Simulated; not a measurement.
# Simulated STM of Pb(110)-(2x1)-N added row

What would an STM show on Pb(110)-(2x1)-N added row at several biases?

Main program and level: unnamed code; plane-wave DFT, PBE, built-in PAW, in the first sound run; inputs show where later runs differ.

## Step 1: Starting point

The cell holds 10 atoms: 9 Pb and 1 N. Cell: a = 4.950 Å, b = 7.000 Å, c = 24.100 Å, α = 90.0°, β = 90.0°, γ = 90.0°. Vacuum lies along c.

## Step 2: Relaxing the slab

The structure is relaxed first, because levels and dipoles at a surface follow the positions of the outer atoms.

input.yaml

```yaml
crystal:
  lattice:
    - [4.95, 0.0, 0.0]
    - [0.0, 7.0003571337, 0.0]
    - [0.0, 0.0, 24.1003571337]
  atoms:
    - { symbol: Pb, position: [0.0, 0.0, 0.352691869] }
    - { symbol: Pb, position: [0.0, 0.5, 0.352691869] }
    - { symbol: Pb, position: [0.5, 0.25, 0.4253086055] }
    - { symbol: Pb, position: [0.5, 0.75, 0.4253086055] }
    - { symbol: Pb, position: [0.0, 0.0, 0.4979253419] }
    - { symbol: Pb, position: [0.0, 0.5, 0.4979253419] }
    - { symbol: Pb, position: [0.5, 0.25, 0.5705420784] }
    - { symbol: Pb, position: [0.5, 0.75, 0.5705420784] }
    - { symbol: Pb, position: [0.0, 0.0, 0.6431588149] }
    - { symbol: "N", position: [0.5, 0.0, 0.647308131] }
kpoints:
  mp_grid: { grid: [6, 4, 1] }
hamiltonian:
  xc: pbe
scf:
  occupations: { method: fermi_dirac, width: 0.1 }
  convergence: { dr2_threshold: 1.0e-08 }
efield:
  axis: 3
  dipole_correction: true
  ramp_position: 0.97
  ramp_width: 0.06
relax:
  f_tol: 0.015
  max_steps: 90
  constraints: [{ sites: [0, 1, 2, 3] }]
output:
  write_potential: true
  write_density: true
  volumetric_format: npy
```

Run with:

```console
dft run input.yaml --threads 4 --pin off --max-ram 6144MiB --backend cpu --events-out ev --progress --plain --runs-dir out
```

Numbers of over 12 decimals in the logs are rounded to 6 here.

Log:

```text
Engine: dft, x86_64-unknown-linux-gnu
Pseudopotentials: kind: paw
Pseudopotential: Pb, paw, valence charge 14, recommended cutoff 420 eV (normal), Pb.paw
Pseudopotential: N, paw, valence charge 5, recommended cutoff 420 eV (normal), N.paw
Functional definition: PBE
  parameter kappa = 0.804
  parameter beta = 0.066725
  exchange = pbe_x(kappa = kappa, mu = beta*pi^2/3)
  correlation = pbe_c(beta = beta)
Crystal: 10 atoms, lattice volume = 835.120 Å³
Basis set: ecut = 420 eV, 16327 PW (Γ), exchange–correlation on 72×96×324 points (8 copies of the dense FFT grid, shifted against one another)
Bands: 79, of which v1, the nominal top of the filled ones, is band 66 counted from 1 (65 counted from 0)
Symmetry: 4 space group operations
Space group: Pmm2 (ITA 25), of the structure as read, at distance tolerance 9.4e-5 Å
k-points: 12 of 24
Non-local potential: Pb, projectors of the file, l = 0: 2, l = 1: 2, l = 2: 2, l = 3: 2
Non-local potential: N, projectors of the file, l = 0: 2, l = 1: 2, l = 2: 1
PAW form: soft (Blöchl's): semilocal exchange-correlation on the pseudo side does not see the compensation charge
PAW one-centre angular grid: Pb, 590 points (default); XC on 64 Gauss nodes
PAW one-centre angular grid: N, 110 points (default); XC on 64 Gauss nodes
Initial density: superposition of atomic densities (neutral atoms: chi_scale 0, normalization atom), corrected by the library's trained network
Initial wavefunctions: pseudopotential atomic-orbital guess
Functional: x = pbe(κ = 0.804, μ = 0.219515), c = pbe(β = 0.066725)
SCF iter   1: F=—  HF=-107537.690370 eV  |F-HF|=—  |Δ(HF+E_count)|=         —  Δρ=2.22e-3  dr2=5.83e-1  ethr=1.77e-3  p=-0.063 e·Å  D=-1.36e-2 V/Å  ΔV_dip=0.33 eV  dr2_dipole=2.24e-1  V_vac-E_F(+/−)=3.94/3.61 eV  ⟨swp⟩=9.8  Hψ=4086  notcnv=0  defer=1
efield: sawtooth ramp at fractional position 0.9700 (set: `efield.ramp_position`, or a place that a band, a saddle search or an elastic batch's reference lends), width 0.0600; the density the first Hamiltonian is built on has a dipole p = -0.063 e·Å; the dipole correction subtracts the counter field D = -1.36e-2 V/Å, which shifts the + side's vacuum level by +0.33 eV against the − side's; the planar-averaged density in the ramp window peaks in size at 1.4e-5 e/Å³
preconditioner: auto → LDOS  [metal: Δε(μ)=0.078 eV  Ē_g=15.207 eV  σ=0.100 eV  W_gap=0.19  n_scr=112 (ndim 8)  ℏωp=14.7 eV  f_vac=0.592  D(μ)=5.01/eV (n_scr^D=16)  β→1.0]
SCF iter   2: F=—  HF=-107537.666117 eV  |F-HF|=—  |Δ(HF+E_count)|=   2.43e-2  Δρ=7.27e-4  dr2=1.99e-2  ethr=4.45e-4  p=-0.096 e·Å  D=-2.07e-2 V/Å  ΔV_dip=0.50 eV  dr2_dipole=6.55e-3  V_vac-E_F(+/−)=4.06/3.56 eV  ⟨swp⟩=2.8  Hψ=1196  notcnv=0  defer=2
SCF iter   3: F=—  HF=-107537.665780 eV  |F-HF|=—  |Δ(HF+E_count)|=   3.37e-4  Δρ=4.14e-4  dr2=3.94e-3  ethr=1.52e-5  p=-0.082 e·Å  D=-1.77e-2 V/Å  ΔV_dip=0.43 eV  dr2_dipole=5.91e-4  V_vac-E_F(+/−)=4.01/3.59 eV  ⟨swp⟩=2.2  Hψ=1705  notcnv=0  defer=2
SCF iter   4: F=—  HF=-107537.665290 eV  |F-HF|=—  |Δ(HF+E_count)|=   4.90e-4  Δρ=6.20e-5  dr2=1.16e-4  ethr=3.01e-6  p=-0.082 e·Å  D=-1.77e-2 V/Å  ΔV_dip=0.43 eV  dr2_dipole=2.70e-5  V_vac-E_F(+/−)=4.02/3.59 eV  ⟨swp⟩=2.1  Hψ=1626  notcnv=0  defer=2
SCF iter   5: F=—  HF=-107537.665319 eV  |F-HF|=—  |Δ(HF+E_count)|=   2.92e-5  Δρ=2.17e-5  dr2=7.68e-6  ethr=8.85e-8  p=-0.081 e·Å  D=-1.77e-2 V/Å  ΔV_dip=0.43 eV  dr2_dipole=3.65e-8  V_vac-E_F(+/−)=4.02/3.60 eV  ⟨swp⟩=2.0  Hψ=1313  notcnv=0  defer=2
SCF iter   6: F=—  HF=-107537.665601 eV  |F-HF|=—  |Δ(HF+E_count)|=   2.82e-4  Δρ=8.01e-6  dr2=9.73e-7  ethr=5.86e-9  p=-0.081 e·Å  D=-1.76e-2 V/Å  ΔV_dip=0.42 eV  dr2_dipole=5.72e-10  V_vac-E_F(+/−)=4.02/3.60 eV  ⟨swp⟩=2.0  Hψ=1765  notcnv=0  defer=2
SCF iter   7: F=—  HF=-107537.665601 eV  |F-HF|=—  |Δ(HF+E_count)|=   2.91e-7  Δρ=2.06e-6  dr2=4.56e-8  ethr=7.42e-10  p=-0.081 e·Å  D=-1.76e-2 V/Å  ΔV_dip=0.42 eV  dr2_dipole=3.42e-10  V_vac-E_F(+/−)=4.02/3.60 eV  ⟨swp⟩=2.1  Hψ=1703  notcnv=0  defer=2
SCF iter   8: F=-107537.665601 eV  HF=-107537.665601 eV  |F-HF|=3.21e-8  |Δ(HF+E_count)|=   2.64e-7  Δρ=6.11e-7  dr2=3.89e-9  ethr=7.63e-12  p=-0.081 e·Å  D=-1.76e-2 V/Å  ΔV_dip=0.42 eV  dr2_dipole=2.44e-10  V_vac-E_F(+/−)=4.02/3.60 eV  ⟨swp⟩=10.6  Hψ=7151  notcnv=0
SCF 1 converged in 8 iterations: F = -107537.665601 eV  dr2 = 3.89e-9
  greatest PAW one-centre occupation: 0.981 electrons in one spin orbital (limit 2), on the Pb atom at site 8 (counted from 0), in its partial waves of l = 2
relax step   1: F+E_penalty+E_count = -107537.66560124 eV  Δ(F+E_penalty+E_count) = +0.000e0 eV  max|allowed force component| = 8.419e-1 eV/Å  Δτ_max = 0.0000 Å  (8 SCF iters, accepted)
Initial density: handed on by an earlier stage of this run
Initial wavefunctions: those handed on with the density
iter 1 solved again at ethr=2.78e-4 eV; its pass at ethr=3.10e-3 eV (dr2=3.64e-1 eV) is discarded
SCF iter   1: F=—  HF=-107537.828730 eV  |F-HF|=—  |Δ(HF+E_count)|=         —  Δρ=5.38e-3  dr2=3.64e-1  ethr=2.78e-4  p=-0.081 e·Å  D=-1.76e-2 V/Å  ΔV_dip=0.42 eV  dr2_dipole=1.68e-2  V_vac-E_F(+/−)=4.06/3.63 eV  ⟨swp⟩=1.8  Hψ=4068  notcnv=0  defer=2
efield: sawtooth ramp at fractional position 0.9700 (set: `efield.ramp_position`, or a place that a band, a saddle search or an elastic batch's reference lends), width 0.0600; the density the first Hamiltonian is built on has a dipole p = -0.081 e·Å; the dipole correction subtracts the counter field D = -1.76e-2 V/Å, which shifts the + side's vacuum level by +0.42 eV against the − side's; the planar-averaged density in the ramp window peaks in size at 7.3e-7 e/Å³
preconditioner: auto → LDOS  [metal: Δε(μ)=0.047 eV  Ē_g=15.252 eV  σ=0.100 eV  W_gap=0.12  n_scr=112 (ndim 8)  ℏωp=14.7 eV  f_vac=0.592  D(μ)=5.50/eV (n_scr^D=18)  β→1.0]
SCF iter   2: F=—  HF=-107537.783030 eV  |F-HF|=—  |Δ(HF+E_count)|=   4.57e-2  Δρ=1.36e-3  dr2=3.10e-2  ethr=2.78e-4  p=-0.032 e·Å  D=-6.95e-3 V/Å  ΔV_dip=0.17 eV  dr2_dipole=4.95e-3  V_vac-E_F(+/−)=3.79/3.62 eV  ⟨swp⟩=2.4  Hψ=1539  notcnv=0  defer=2
SCF iter   3: F=—  HF=-107537.792525 eV  |F-HF|=—  |Δ(HF+E_count)|=   9.50e-3  Δρ=8.55e-4  dr2=8.93e-3  ethr=2.37e-5  p=-0.037 e·Å  D=-8.11e-3 V/Å  ΔV_dip=0.20 eV  dr2_dipole=1.30e-6  V_vac-E_F(+/−)=3.81/3.61 eV  ⟨swp⟩=2.1  Hψ=1873  notcnv=0  defer=2
SCF iter   4: F=—  HF=-107537.790026 eV  |F-HF|=—  |Δ(HF+E_count)|=   2.50e-3  Δρ=1.54e-4  dr2=4.79e-4  ethr=6.82e-6  p=-0.036 e·Å  D=-7.76e-3 V/Å  ΔV_dip=0.19 eV  dr2_dipole=6.04e-5  V_vac-E_F(+/−)=3.80/3.61 eV  ⟨swp⟩=2.0  Hψ=1754  notcnv=0  defer=3
[...]
SCF iter   9: F=-107537.857943 eV  HF=-107537.857943 eV  |F-HF|=7.73e-9  |Δ(HF+E_count)|=   4.56e-8  Δρ=3.35e-7  dr2=1.95e-9  ethr=7.63e-12  p=0.026 e·Å  D=5.69e-3 V/Å  ΔV_dip=-0.14 eV  dr2_dipole=3.39e-10  V_vac-E_F(+/−)=3.45/3.59 eV  ⟨swp⟩=9.4  Hψ=6738  notcnv=0
SCF 3 converged in 9 iterations: F = -107537.857943 eV  dr2 = 1.95e-9
relax step   3: F+E_penalty+E_count = -107537.85794335 eV  Δ(F+E_penalty+E_count) = -6.724e-2 eV  max|allowed force component| = 1.321e-1 eV/Å  Δτ_max = 0.1867 Å  (9 SCF iters, accepted)
[...]
relax step   4: F+E_penalty+E_count = -107537.86835989 eV  Δ(F+E_penalty+E_count) = -1.042e-2 eV  max|allowed force component| = 8.889e-2 eV/Å  Δτ_max = 0.0878 Å  (8 SCF iters, accepted)
[...]
relax step   5: F+E_penalty+E_count = -107537.87324402 eV  Δ(F+E_penalty+E_count) = -4.884e-3 eV  max|allowed force component| = 4.014e-2 eV/Å  Δτ_max = 0.0467 Å  (7 SCF iters, accepted)
[...]
relax step   6: F+E_penalty+E_count = -107537.87582134 eV  Δ(F+E_penalty+E_count) = -2.577e-3 eV  max|allowed force component| = 2.827e-2 eV/Å  Δτ_max = 0.0566 Å  (8 SCF iters, accepted)
[...]
relax step   7: F+E_penalty+E_count = -107537.87638507 eV  Δ(F+E_penalty+E_count) = -5.637e-4 eV  max|allowed force component| = 2.367e-2 eV/Å  Δτ_max = 0.0467 Å  (7 SCF iters, accepted)
SCF iter   1: F=—  HF=-107537.876249 eV  |F-HF|=—  |Δ(HF+E_count)|=         —  Δρ=1.14e-4  dr2=2.97e-4  ethr=1.39e-6  p=0.018 e·Å  D=3.89e-3 V/Å  ΔV_dip=-0.09 eV  dr2_dipole=5.03e-5  V_vac-E_F(+/−)=3.49/3.58 eV  ⟨swp⟩=3.0  Hψ=2103  notcnv=0  defer=4
efield: sawtooth ramp at fractional position 0.9700 (set: `efield.ramp_position`, or a place that a band, a saddle search or an elastic batch's reference lends), width 0.0600; the density the first Hamiltonian is built on has a dipole p = 0.018 e·Å; the dipole correction subtracts the counter field D = 3.89e-3 V/Å, which shifts the + side's vacuum level by -0.09 eV against the − side's; the planar-averaged density in the ramp window peaks in size at 4.6e-7 e/Å³
preconditioner: auto → LDOS  [metal: Δε(μ)=0.021 eV  Ē_g=15.232 eV  σ=0.100 eV  W_gap=0.05  n_scr=112 (ndim 8)  ℏωp=14.7 eV  f_vac=0.592  D(μ)=5.58/eV (n_scr^D=18)  β→1.0]
SCF iter   2: F=—  HF=-107537.876204 eV  |F-HF|=—  |Δ(HF+E_count)|=   4.51e-5  Δρ=4.64e-5  dr2=2.29e-5  ethr=2.26e-7  p=0.018 e·Å  D=3.89e-3 V/Å  ΔV_dip=-0.09 eV  dr2_dipole=2.89e-7  V_vac-E_F(+/−)=3.49/3.58 eV  ⟨swp⟩=2.0  Hψ=1320  notcnv=0  defer=4
SCF iter   3: F=—  HF=-107537.876214 eV  |F-HF|=—  |Δ(HF+E_count)|=   1.03e-5  Δρ=1.76e-5  dr2=4.80e-6  ethr=1.75e-8  p=0.018 e·Å  D=3.94e-3 V/Å  ΔV_dip=-0.09 eV  dr2_dipole=2.89e-8  V_vac-E_F(+/−)=3.49/3.58 eV  ⟨swp⟩=2.1  Hψ=1759  notcnv=0  defer=4
SCF iter   4: F=—  HF=-107537.876528 eV  |F-HF|=—  |Δ(HF+E_count)|=   3.14e-4  Δρ=2.99e-6  dr2=8.60e-8  ethr=3.66e-9  p=0.018 e·Å  D=3.92e-3 V/Å  ΔV_dip=-0.09 eV  dr2_dipole=1.25e-10  V_vac-E_F(+/−)=3.49/3.58 eV  ⟨swp⟩=2.0  Hψ=1739  notcnv=0  defer=4
SCF iter   5: F=—  HF=-107537.876528 eV  |F-HF|=—  |Δ(HF+E_count)|=   3.27e-7  Δρ=1.09e-6  dr2=1.58e-8  ethr=7.63e-12  p=0.018 e·Å  D=3.92e-3 V/Å  ΔV_dip=-0.09 eV  dr2_dipole=1.81e-10  V_vac-E_F(+/−)=3.49/3.58 eV  ⟨swp⟩=10.2  Hψ=7187  notcnv=0
SCF iter   6: F=-107537.876528 eV  HF=-107537.876528 eV  |F-HF|=3.22e-9  |Δ(HF+E_count)|=   5.11e-8  Δρ=2.93e-7  dr2=1.05e-9  ethr=7.63e-12  p=0.018 e·Å  D=3.92e-3 V/Å  ΔV_dip=-0.09 eV  dr2_dipole=5.06e-11  V_vac-E_F(+/−)=3.49/3.58 eV  ⟨swp⟩=9.2  Hψ=6304  notcnv=0
SCF 8 converged in 6 iterations: F = -107537.876528 eV  dr2 = 1.05e-9
relax step   8: F+E_penalty+E_count = -107537.87652824 eV  Δ(F+E_penalty+E_count) = -1.432e-4 eV  max|allowed force component| = 2.278e-3 eV/Å  Δτ_max = 0.0084 Å  (6 SCF iters, accepted)
NSCF: frozen V_eff on 12 k-points
the band table was solved once a step of the walk had ended and its energy, with any forces and stress, was formed, with the checks that follow a solve (4489 applications of the Hamiltonian). They found nothing against the state; the energy, forces and stress were not computed again (output.eigenvalues in the input reference)
WARN: The output density's exchange-correlation potential varies sharply where the density is thin. Do not read a vacuum level from v_tot or v_xc, or from such a field of the output density. On a cell that repeats whose density bears no net charge and no dipole along the vacuum's axis use v_es (v_loc + v_h of the components); under efield.dipole_correction with no amplitude use v_es + v_field, which holds any externa [...]
SCF converged after 6 iterations
Free energy (F): -107537.876528 eV
Harris-Foulkes:  -107537.876528 eV  (|F-HF|=3.22e-9)
Internal energy: -107537.685124 eV  (E = F + TS)
E sigma→0 (E₀):  -107537.780826 eV
Entropy (-TS):   -0.191404 eV (-19.140 meV/atom)
Fermi energy:    1.294619 eV
Dipole field:    D = 0.003915 V/Å  (p = 0.018069 e·Å, saw-weighted, corrected)
Work function:   Φ+ = 3.4895 eV   Φ− = 3.5838 eV
Levels:          The Fermi level and band energies are counted from a zero that moves with the ramp; work functions are not
--- Per-component energies (eV) ---
  E_band       = -1568.757744
  E_kinetic    = 2720.313081
  E_local      = -87389.336741  (includes V_loc(G=0)·N_el)
  E_nonlocal   = 3193.615778
  E_hartree    = 42099.325517
  E_xc         = -2041.106705
  E_vxc        = -1260.486444  (∫ρ·V_xc dr)
  E_paw        = -93777.160502  (= ΣΔE_a)
  E_vpaw       = -3031.668661  (= ΣTr[D̂ρ^β])
  E_aug_tail   = 0.000523  (compensation charges beyond the density's cutoff)
  E_efield     = 0.000035  (sawtooth field / dipole correction)
  E_vefield    = 0.153065  (∫n·V_field dr)
  E_ewald      = 27656.663890
  E_smearing   = -0.191404  (= −TS)
  E_closure    = 0.000000  (closes the sum)
  Σ components = -107537.876528   (vs F -107537.876528, Δ=0.00e0)
--- Forces (eV/Å), atoms counted from 1 ---
  atom   1  Pb     0.00000000     0.00000000     0.43096231
  atom   2  Pb     0.00000000     0.00000000     0.10959083
  atom   3  Pb     0.00000000     0.03537202    -0.27042381
  atom   4  Pb     0.00000000    -0.03537202    -0.27042381
  atom   5  Pb     0.00000000     0.00000000    -0.00101139
  atom   6  Pb     0.00000000     0.00000000     0.00063515
  atom   7  Pb     0.00000000     0.00111707    -0.00068137
  atom   8  Pb     0.00000000    -0.00111707    -0.00068137
  atom   9  Pb     0.00000000     0.00000000    -0.00023990
  atom  10  N      0.00000000     0.00000000     0.00227758
  max |Σ_I F_I| component: 4.23e-6 eV/Å
--- Band table (eV; the first three rows and the last of 12) ---
  k-point 0: bands = [... 62 lower, 0.5563, 0.7014, 0.9789, 1.6951, 2.1945, 2.2471, 2.2559, 2.3268, ... 9 higher]
  k-point 1: bands = [... 62 lower, 0.7483, 0.8088, 1.1400, 1.1521, 1.8156, 2.1693, 2.3364, 2.3416, ... 9 higher]
  k-point 2: bands = [... 62 lower, 0.4182, 0.9825, 1.2499, 1.4701, 1.4870, 1.7252, 1.8524, 2.0536, ... 9 higher]
  k-point 11: bands = [... 62 lower, 0.2185, 0.5273, 0.8314, 1.0145, 1.3826, 1.8608, 1.9940, 2.3789, ... 9 higher]
--- Relaxed structure (8 steps of the walk, 8 accepted, 0 SCFs on fresh bases) ---
  F+E_penalty+E_count = -107537.87652824 eV   max|allowed force component| = 2.278e-3 eV/Å
  atoms:
    - { symbol: Pb, position: [0.0, 0.0, 0.352691869] }
    - { symbol: Pb, position: [0.0, 0.500000, 0.352691869] }
    - { symbol: Pb, position: [0.5, 0.250000, 0.425309] }
    - { symbol: Pb, position: [0.5, 0.750000, 0.425309] }
    - { symbol: Pb, position: [0.0, 0.0, 0.496813] }
    - { symbol: Pb, position: [0.0, 0.500000, 0.492289] }
    - { symbol: Pb, position: [0.5, 0.256008, 0.572799] }
    - { symbol: Pb, position: [0.5, 0.743992, 0.572799] }
    - { symbol: Pb, position: [0.0, 0.0, 0.646749] }
    - { symbol: N, position: [0.5, 0.0, 0.630847] }
```

Run time: 92 s. Hardware: 4 threads of Intel Xeon Platinum 8375C at 2.90GHz (Ice Lake), shared host; peak memory 1.8 GiB; 6 min of CPU time.

This run has no spin polarisation although its electron count is odd.

Relaxation path:

```tsv
step	energy less that of the first step (eV)	largest force component (eV/Å)
1	0.0000	0.8419
2	-0.1251	0.3936
3	-0.1923	0.1321
4	-0.2028	0.0889
5	-0.2076	0.0401
6	-0.2102	0.0283
7	-0.2108	0.0237
8	-0.2109	0.0023
```

Forces are held to the 4 operations that the run works with; a distortion that breaks them can't arise in this run.

The atoms that moved most (Å):

```tsv
atom	dx	dy	dz	length
N10	0.000	0.000	-0.397	0.397
Pb6	0.000	0.000	-0.136	0.136
Pb9	0.000	0.000	0.087	0.087
Pb8	0.000	-0.042	0.054	0.069
Pb7	0.000	0.042	0.054	0.069
Pb5	0.000	0.000	-0.027	0.027
```

This step gave:

| Item | Value |
| --- | --- |
| energy at zero smearing | -107537.7808 eV |
| work function, upper face | 3.489 eV |
| work function, lower face | 3.584 eV |
| dipole along the normal | 0.01807 e·Å |
| step between the vacuum levels | -0.09435 eV |

The relaxation took 8 steps and lowered the energy by 0.21 eV; the largest force on the free atoms ends at 0.0023 eV/Å.

The work function of the upper face is 3.49 eV.

[end of part 1 of 3]

[Logs are printed without paths, hosts, clocks, repeated set-up lines and the standing remarks that a program may print on its own settings, such as how far it seeks lower states.]

[Hosts, paths, dates, database ids (printed as entryN), source tags and the programs' standing remarks are cut or masked in the printed files.]
